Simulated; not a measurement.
# Quasiparticle gap of Sb (honeycomb multilayer)

How far does one-shot GW move the PBE gap of Sb (honeycomb multilayer)?

Calculated with an electronic-structure code; PBE, then G0W0 on it, plane waves, PAW.

This is a report of a sequence of runs, with most program output left out.

In doubt: masses and optical values from hybrid runs of this build are listed as unsure (in some of the runs), which bears on the screening that GW takes from such a start.

## (1) The structure

The cell holds 6 atoms: 6 Sb. Its edges and angles: a = 4.079 Å, b = 4.079 Å, c = 49.100 Å, α = 90.0°, β = 90.0°, γ = 120.0°. Regions: layer 1 (Sb-hc), 2 atoms (2 Sb); layer 2 (Sb-hc), 2 atoms (2 Sb); layer 3 (Sb-hc), 2 atoms (2 Sb). Vacuum lies along c.

The structure was relaxed with PBE-D3(BJ). The runs that relaxed it are not among those shown. Spin-orbit coupling is left out unless a step names it. The Coulomb interaction is cut off across the vacuum.

## (2) Bands along the symmetry lines

Levels along a band path and on the mesh show where this functional puts the band edges.

This step: DFT, PBE, plane waves, PAW; PAW set soft_1.

Input file input.yaml:

```yaml
crystal:
  lattice:
    - [4.0788633379, 0.0, 0.0]
    - [-2.0394316689, 3.5323992692, 0.0]
    - [0.0, 0.0, 49.1]
  atoms:
    - { symbol: Sb, position: [0.3333333333, 0.6666666667, 0.4016049254] }
    - { symbol: Sb, position: [0.6666666667, 0.3333333333, 0.3681037913] }
    - { symbol: Sb, position: [0.6666666667, 0.3333333333, 0.5167586587] }
    - { symbol: Sb, position: [0.3333333333, 0.6666666667, 0.4832413413] }
    - { symbol: Sb, position: [0.3333333333, 0.6666666667, 0.6318962087] }
    - { symbol: Sb, position: [0.6666666667, 0.3333333333, 0.5983950746] }
  periodic: [true, true, false]
kpoints:
  mp_grid: { grid: [6, 6, 1] }
  band_path:
    path:
      - [0, 0, 0]
      - [0.5, 0, 0]
      - [0.3333333333333, 0.3333333333333, 0]
      - [0, 0, 0]
    npoints: 10
hamiltonian:
  xc: pbe
  pseudopotentials: { kind: paw, paw: { folder: soft_1 } }
scf:
  occupations: { method: fermi_dirac, width: 0.02 }
  n_extra_bands: 6
output:
  eigenvalues: true
  write_density: true
  write_potential: true
  elf: true
  volumetric_format: npy
```

Command:

```console
dft run input.yaml --threads 4 --pin off --max-ram 17510MiB --backend cpu --events-out ev --progress --plain --runs-dir out
```

The job ended after 11 s (4 threads of Arm Neoverse V1, shared host; peak memory 1.3 GiB).

This step gave:

```yaml
filled_bands: 45
gap: 0.6611 eV
valence_top_at: k = (0.067, 0.067, 0.000)
conduction_bottom_at: k = (0.000, 0.333, 0.000)
least_direct_gap: 1.100 eV
cell_height: 49.10 Å
thickness_between_outer_atoms: 12.95 Å
ionisation_potential_top_face: 4.583 eV
electron_affinity_top_face: 3.922 eV
```

Over mesh and path the gap is 0.661 eV, from k = (0.067, 0.067, 0.000) to k = (0.000, 0.333, 0.000). The least direct gap found is 1.100 eV, at k = (0.250, 0.000, 0.000). The program's warnings for this run: xc potential rough in thin density.

Electronic bands along the path, in eV, zero at the top of the highest nominally filled band:

```tsv
point	band 42	band 43	band 44	band 45	band 46	band 47	band 48	band 49
Γ	-0.17	-0.13	-0.13	-0.08	1.31	1.66	1.88	2.53
halfway	-1.15	-1.11	-0.82	-0.23	0.87	1.17	1.51	2.99
M	-1.78	-1.77	-1.74	-1.42	1.15	1.40	1.58	1.69
halfway	-2.20	-2.09	-1.73	-1.41	1.32	1.74	2.14	2.35
K	-2.09	-2.09	-1.72	-1.72	0.85	1.17	1.51	2.73
halfway	-2.04	-1.37	-0.79	-0.23	1.61	1.97	2.32	2.40
Γ	-0.17	-0.13	-0.13	-0.08	1.31	1.66	1.88	2.53
```

Valence density in the ca plane at fractional y = 0.333, with atoms of Sb within 0.2 Å of it. It is the smooth field of the valence electrons, not physical close to the nuclei.

Values in units of 1e0 e/Å³, 6 rows by 16 columns, each cell a mean:
```
0.1 0.0 0.0 0.1 0.3 1.0 0.2 0.0 0.2 1.0 0.3 0.1 0.0 0.0 0.0 0.0
0.0 0.0 0.0 0.1 0.8 8.7 1.0 0.1 0.8 8.6 1.1 0.1 0.0 0.0 0.0 0.0
0.0 0.0 0.0 0.1 0.6 5.9 0.8 0.1 0.6 5.9 0.8 0.1 0.0 0.0 0.0 0.0
0.1 0.0 0.0 0.1 0.3 0.4 0.2 0.0 0.1 0.4 0.3 0.1 0.0 0.0 0.0 0.0
0.2 0.0 0.1 0.2 0.2 0.1 0.0 0.0 0.0 0.1 0.2 0.2 0.1 0.0 0.0 0.0
0.1 0.0 0.0 0.2 0.2 0.1 0.0 0.0 0.0 0.1 0.2 0.2 0.1 0.0 0.0 0.0
```
Columns run along c (16.0 Å, from fractional 0.41 to 0.73 of the cell), rows up along a (4.1 Å). Atoms in or near the plane, at fractional coordinates: Sb at (0.52, 0.67), Sb at (0.60, 0.67).

ELF in the ca plane at fractional y = 0.333, with atoms of Sb within 0.2 Å of it. It is the smooth field of the valence electrons, not physical close to the nuclei.

Ten even steps from '0' (0.00) to '9' (0.71), each cell a mean:
```
55310013456777667984127986667765543100000000
32100001134664335896139964345653210000000000
20000000013543102697249841024542100000000000
10000000013442001697249730013432000000000000
21000000013543113797249851124542100000000000
32100001234665446896139975446654211000000000
65420014566777667873016887667766653210000000
78741036876677655431002455567767887521000000
78851048976665321100000012345667898742000000
78851048876665422100000112356667898641000000
77741036776777666541003566677767786421000000
```
Columns run along c (16.0 Å, from fractional 0.41 to 0.73 of the cell), rows up along a (4.1 Å). Atoms in or near the plane, at fractional coordinates: Sb at (0.52, 0.67), Sb at (0.60, 0.67).

## (3) The quasiparticle correction

G0W0 replaces the xc potential by a self-energy built once from the orbitals of the start. Levels are corrected in the window of bands that the input names, at points of the mesh.

This step: G0W0 on PBE, plane waves, PAW; PAW set soft_1.

input.yaml, the sections that differ from step 2:

```yaml
kpoints:
  mp_grid: { grid: [3, 3, 1] }
scf:
  occupations: { method: fixed }
  convergence: { dr2_threshold: 1.0e-10 }
gw:
  n_empty_bands: 841
  ecut_chi: 65.0
  qp_bands: [v2, c2]
  qp_kpoints: band_edges
  screening: { model: contour_deformation }
# crystal, hamiltonian: as in step 2
# output: removed
```

It took 3.9 min on 4 threads; peak memory 6.6 GiB; 15 min of CPU time.

This step gave:

```yaml
bands_summed: 886
plane_waves_in_the_screening_matrix: 875
q_points_in_the_mesh: 9
g0w0_gap_over_the_corrected_points: 0.6040 eV
k_of_the_valence_top: 0, 0, 0
k_of_the_conduction_bottom: 0, 0.3333, 0
starting_gap_on_the_mesh: 0.7536 eV
z_at_the_valence_top: 0.7319
z_at_the_conduction_bottom: 0.7401
least_direct_g0w0_gap_over_the_corrected_points: 1.349 eV
```

Over all 3 irreducible mesh points the G0W0 gap is 0.604 eV, from k = Γ to k = (0.000, 0.333, 0.000). The PBE gap of this run on the mesh is 0.754 eV. The two states that bound the G0W0 gap lie that far apart at the start, so the correction of the gap is 0.604 − 0.754 = −0.150 eV. The start of this run differs from the step before in mesh (6×6×1 and 3×3×1).

Labels follow the order of the start: v1 is the top filled band, c1 the lowest empty one; levels that stay degenerate share a row, the window can cut a multiplet, doubted levels are not marked in this list, bands outside the window were not corrected, and the list may be a part of the corrected levels. The levels before and after the correction (eV, zero at the valence-band top of each column):

```tsv
	conduction bottom	valence top
Kohn-Sham	0.75	0.00
G0W0	0.60	0.00
```

```tsv
	level	occupation	energy (eV)
Kohn-Sham	Γ v2	2	-0.018
Kohn-Sham	Γ v1	2	0.000
Kohn-Sham	Γ c1	0	1.399
Kohn-Sham	Γ c2	0	1.764
Kohn-Sham	(0 0.333 0) v2	2	-1.033
Kohn-Sham	(0 0.333 0) v1	2	-0.594
Kohn-Sham	(0 0.333 0) c1	0	0.754
Kohn-Sham	(0 0.333 0) c2	0	1.172
G0W0	Γ v2	2	-0.290
G0W0	Γ v1	2	0.000
G0W0	Γ c1	0	1.394
G0W0	Γ c2	0	1.969
G0W0	(0 0.333 0) v2	2	-1.334
G0W0	(0 0.333 0) v1	2	-0.745
G0W0	(0 0.333 0) c1	0	0.604
G0W0	(0 0.333 0) c2	0	1.131
```

The parts of the quasiparticle energy for the two states that bound the G0W0 gap, in eV on the run's own scale (QP = start + Σx + Σc − Vxc, with Σc at the quasiparticle energy):

```tsv
edge	k	band	start	Σx	Σc	Vxc	Z	QP
valence top	Γ	45	−4.511	−12.300	0.427	−11.941	0.732	−4.443
conduction bottom	(0.000, 0.333, 0.000)	46	−3.758	−7.311	−3.237	−10.467	0.740	−3.839
```

## (4) Spin-orbit coupling

This run has two-component orbitals with spin-orbit coupling.

This step: DFT, PBE with spin-orbit coupling, plane waves, PAW; PAW set soft_1.

input.yaml: that of step 3 with these lines changed.

```diff
@@ -14,14 +14,26 @@
 kpoints:
-  mp_grid: { grid: [3, 3, 1] }
+  mp_grid: { grid: [6, 6, 1] }
+  band_path:
+    path:
+      - [0.0, 0.0, 0.0]
+      - [0.5, 0.0, 0.0]
+      - [0.3333333333, 0.3333333333, 0.0]
+      - [0.0666666667, 0.0666666667, 0.0]
+      - [0.0, 0.3333333333, 0.0]
+      - [0.25, 0.0, 0.0]
+    npoints: 1
 hamiltonian:
   xc: pbe
-  pseudopotentials: { kind: paw, paw: { folder: soft_1 } }
+  pseudopotentials: { kind: paw_fr, paw: { folder: soft_1 } }
 scf:
-  occupations: { method: fixed }
-  convergence: { dr2_threshold: 1.0e-10 }
-gw:
-  n_empty_bands: 841
-  ecut_chi: 65.0
-  qp_bands: [v2, c2]
-  qp_kpoints: band_edges
-  screening: { model: contour_deformation }
+  occupations: { method: fermi_dirac, width: 0.02 }
+  n_extra_bands: 12
+magnetization:
+  noncollinear: true
+  spin_orbit: true
+output:
+  eigenvalues: true
+  write_density: true
+  write_potential: true
+  elf: true
+  volumetric_format: npy
```

Run time: 72 s. Hardware: 4 threads; peak memory 3.7 GiB; 4.8 min of CPU time.

Numbers from this step:

| Quantity | Value |
| --- | --- |
| gap | 0.5246 eV |
| valence top at | Γ |
| conduction bottom at | k = (0.000, 0.333, 0.000) |
| least direct gap | 1.062 eV |
| cell height | 49.10 Å |
| thickness between outer atoms | 12.95 Å |
| ionisation potential (top face) | 4.441 eV |
| electron affinity (top face) | 3.917 eV |

Over mesh and listed points the gap is 0.525 eV, from k = Γ to k = (0.000, 0.333, 0.000). The least direct gap found is 1.062 eV, at k = (0.250, 0.000, 0.000). PBE+SOC against PBE: 0.525 − 0.661 = −0.136 eV. Mesh, set of files and cutoff are the same, but the valence top lies at another k point, so this need not be the shift of one pair of states. The spin-orbit run sees mesh and listed points alone, so its gap is an upper bound: the coupling can move an edge off these points, and the change over the zone, its sign included where it is small, is not known. The program's warnings for this run: xc potential rough in thin density.

## (5) The runs together

Each gap is the least one over the points named; times are wall times on shared hosts, not benchmarks. A G0W0 time includes the run's own self-consistent start. Runs with listed points see these and the mesh alone, so an edge that moves elsewhere is missed. Rows marked * are further runs, not shown as steps, whose inputs differ from the G0W0 step on the same start in the columns given; solver thresholds can differ too.

```tsv
level	mesh	files, cutoff	bands summed, screening	points	gap (eV)	valence top	conduction bottom	least direct gap (eV)	time
PBE	6×6×1	soft_1 PAW, 420 eV	-	mesh and path	0.661	(0.067, 0.067, 0.000)	(0.000, 0.333, 0.000)	1.100	11 s
PBE+SOC	6×6×1	soft_1 PAW, 420 eV	-	mesh and listed points	0.525	Γ	(0.000, 0.333, 0.000)	1.062	72 s
G0W0@PBE*	3×3×1	soft_1 PAW, 420 eV	391, 36 eV	all 3 irreducible mesh points	0.498	Γ	(0.000, 0.333, 0.000)	1.228	49 s
G0W0@PBE	3×3×1	soft_1 PAW, 420 eV	886, 65 eV	all 3 irreducible mesh points	0.604	Γ	(0.000, 0.333, 0.000)	1.349	3.9 min
```

## (6) Results

| Property | Result |
| --- | --- |
| PBE gap over mesh and path | 0.661 eV, from k = (0.067, 0.067, 0.000) to k = (0.000, 0.333, 0.000) |
| G0W0@PBE gap over all 3 irreducible mesh points | 0.604 eV, from k = Γ to k = (0.000, 0.333, 0.000) |
| PBE+SOC gap over mesh and listed points | 0.525 eV |
| GW settings | 3×3×1 mesh, 841 empty bands, screening to 65 eV, PAW set soft_1 files |
| known limits | finite bands, screening cutoff and k mesh; no spin-orbit coupling in G0W0; screening cutoff under 40 eV in some runs |

**Reading.** Over all 3 irreducible mesh points the G0W0 gap is 0.604 eV, from k = Γ to k = (0.000, 0.333, 0.000). The PBE gap of this run on the mesh is 0.754 eV. The two states that bound the G0W0 gap lie that far apart at the start, so the correction of the gap is 0.604 − 0.754 = −0.150 eV. The valence state moves by −4.443 − (−4.511) = +0.068 eV and the conduction state by −3.839 − (−3.758) = −0.081 eV, on the run's own scale; with 391 bands the edge states move by +0.356 and +0.101 eV, so the split between the edges depends on the bands and cutoff. Over mesh and path, PBE puts the valence top at k = (0.067, 0.067, 0.000), where no G0W0 correction was computed. The G0W0 gap over the whole zone is therefore not known from this run; at its settings it can only be equal to or under the 0.604 eV found, and no correction is carried over from another point. For the start itself the gap is 0.661 eV over mesh and path and 0.754 eV on the mesh of the G0W0 run, in runs that differ in mesh (6×6×1 and 3×3×1). From 391 bands and 36 eV to 886 bands and 65 eV the gap moves by 0.604 − 0.498 = +0.106 eV; bands and screening cutoff rise together, so their parts are not told apart. Two runs can't test a law of convergence, so the limit is not known. G0W0 on other starts in this series, not shown as steps and not all at these settings: 0.809 eV on HSE06 (3×3×1, soft_1 PAW, 436 bands, 39 eV). PBE+SOC against PBE: 0.525 − 0.661 = −0.136 eV. Mesh, set of files and cutoff are the same, but the valence top lies at another k point, so this need not be the shift of one pair of states. The spin-orbit run sees mesh and listed points alone, so its gap is an upper bound: the coupling can move an edge off these points, and the change over the zone, its sign included where it is small, is not known. What spin-orbit coupling does to the G0W0 levels was not computed, so no sum with the G0W0 gap is formed. The G0W0 runs are scalar-relativistic. No pair of G0W0 runs that differ in the mesh alone is shown (3×3×1 is a supercell whose nearest images lie 12 Å apart), so the error from the mesh is not known here. G0W0 is shown with one set of atomic data (soft_1 PAW), so the error from the files is not known here. A screening cutoff under 40 eV is crude: G0W0@PBE with 391 bands at 36 eV.

[Paths, hosts, dates, memory and timing lines, banners, echoed tables and standing remarks are left out of the program output.]

[Logs are printed without paths, hosts, clocks, repeated set-up lines and the standing remarks that a program may print on its own settings, such as how far it seeks lower states.]

[Runs of the session that timed out or met a known fault of the program may be left out.]

[Cells called generated may have been cut or substituted from an entry of the Crystallography Open Database or the Materials Project.]

[Hosts, paths, dates, database ids (printed as entryN), source tags and the programs' standing remarks are cut or masked in the printed files.]
